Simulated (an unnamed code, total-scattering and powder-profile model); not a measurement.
# The PDF of Mn2CuSe3Br

Space group P1 (no. 1), a = 5.5801 Å, b = 5.5893 Å, c = 6.8507 Å, α = 113.48°, β = 113.55°, γ = 91.03°.

| site | atom | x | y | z |
| --- | --- | --- | --- | --- |
| 1a | Br | 0.8736 | 0.3732 | 0.2489 |
| 1a | Se | 0.4021 | 0.8947 | 0.2674 |
| 1a | Se | 0.1171 | 0.1187 | 0.7452 |
| 1a | Se | 0.6288 | 0.6089 | 0.7476 |
| 1a | Cu | 0.4537 | 0.5154 | 0.9811 |
| 1a | Mn | 0.0124 | 0.9789 | 0.9998 |
| 1a | Mn | 0.2748 | 0.7643 | 0.5164 |

A made-up structure: cell and coordinates come from a PBE relaxation of a made-up starting structure.

Simulated PDF in the usual small-box form: Gaussian pair peaks weighted by bi bj/⟨b⟩² (atomic numbers for X-rays), the baseline −4πρ₀r, resolution damping and a Fourier cut at Qmax. Settings: X-ray weights (bi = Z), Uiso Br 0.0058, Se 0.0055, Cu 0.0052, Mn 0.0066 Å², Qmax 22 Å⁻¹, Qdamp 0.02 Å⁻¹, Qbroad 0.02 Å⁻¹, δ₂ 2.5 Å², r up to 22.0 Å, spherical particle of diameter 20 Å.

Predict G(r) up to 22 Å.

| maximum (Å) | G (Å⁻²) | heaviest pairs near it |
| --- | --- | --- |
| 2.41 | 2.9 | Se–Mn 2.421 Å, 2 per Se on average; Se–Cu 2.363 to 2.378 Å, 1 per Se on average |
| 3.96 | 4.2 | Br–Se 3.914 to 4.035 Å, 11 per Br on average; Se–Se 3.899 to 4.070 Å, 5.3 per Se on average; Cu–Mn 3.919 to 3.946 Å, 4 per Cu on average |

Weights bi bj/⟨b⟩² an atom pair: Br–Br 1.29, Br–Se 1.25, Br–Cu 1.07, Br–Mn 0.92, Se–Se 1.21, Se–Cu 1.04, Se–Mn 0.89, Cu–Cu 0.88, Cu–Mn 0.76, Mn–Mn 0.66.

Further pairs under 3.3 Å, not among the heaviest above: Br–Mn 2.549 Å, 2 per Br; Br–Cu 2.698 Å, 1 per Br.

Maxima of clear prominence from the shortest distance on, r in Å (G in Å⁻²): 2.41 (2.9), 3.96 (4.2), 4.62 (1.8), 5.60 (0.6), 6.06 (0.5), 6.87 (3.4), 8.29 (0.6), 8.88 (0.8), 10.51 (2.6), 11.92 (0.6), 12.61 (0.3), 14.31 (0.8), 15.34 (0.2).

```text
 0.90  -0.40   1.00  -0.47   1.10  -0.52   1.20  -0.52
 1.30  -0.61   1.40  -0.63   1.50  -0.63   1.60  -0.75
 1.70  -0.72   1.80  -0.75   1.90  -0.89   2.00  -0.77
 2.10  -0.91   2.20  -0.78   2.30   1.13   2.40   2.86
 2.50   1.81   2.60  -0.01   2.70  -0.50   2.80  -0.80
 2.90  -1.20   3.00  -1.13   3.10  -1.16   3.20  -1.28
 3.30  -1.19   3.40  -1.25   3.50  -1.22   3.60  -0.89
 3.70  -0.30   3.80   1.40   3.90   3.72   4.00   3.90
 4.10   1.59   4.20  -0.36   4.30  -0.60   4.40   0.04
 4.50   1.04   4.60   1.81   4.70   1.46   4.80   0.29
 4.90  -0.66   5.00  -1.22   5.10  -1.52   5.20  -1.59
 5.30  -1.56   5.40  -1.15   5.50  -0.07   5.60   0.56
 5.70  -0.11   5.80  -0.86   5.90  -0.46   6.00   0.36
 6.10   0.47   6.20  -0.18   6.30  -0.93   6.40  -1.19
 6.50  -1.18   6.60  -0.92   6.70   0.48   6.80   2.68
 6.90   3.25   7.00   1.59   7.10   0.19   7.20   0.26
 7.30   0.40   7.40  -0.14   7.50  -0.81   7.60  -1.20
 7.70  -1.08   7.80  -0.41   7.90   0.22   8.00   0.37
 8.10   0.31   8.20   0.44   8.30   0.57   8.40   0.24
 8.50  -0.40   8.60  -0.62   8.70  -0.13   8.80   0.57
 8.90   0.81   9.00   0.39   9.10  -0.19   9.20  -0.54
 9.30  -0.88   9.40  -1.16   9.50  -1.11   9.60  -0.88
 9.70  -0.62   9.80  -0.26   9.90  -0.03  10.00  -0.08
10.10  -0.26  10.20  -0.28  10.30   0.40  10.40   1.76
10.50   2.57  10.60   2.08  10.70   1.08  10.80   0.32
10.90  -0.28  11.00  -0.69  11.10  -0.75  11.20  -0.69
11.30  -0.72  11.40  -0.76  11.50  -0.73  11.60  -0.63
11.70  -0.30  11.80   0.27
```
(pairs of r in Å and G in Å⁻²)

Measured cost: 4.2 min on 4 threads of AMD EPYC 9B14 (Zen 4), shared host (unnamed code, cell relaxation, PBE, spin-polarised, Mn2CuSe3Br, 7 atoms, k-mesh 5×5×5, cutoff 420 eV).

[Logs are printed without paths, hosts, clocks, repeated set-up lines and the standing remarks that a program may print on its own settings, such as how far it seeks lower states.]

[A formula made up here can match a known compound.]
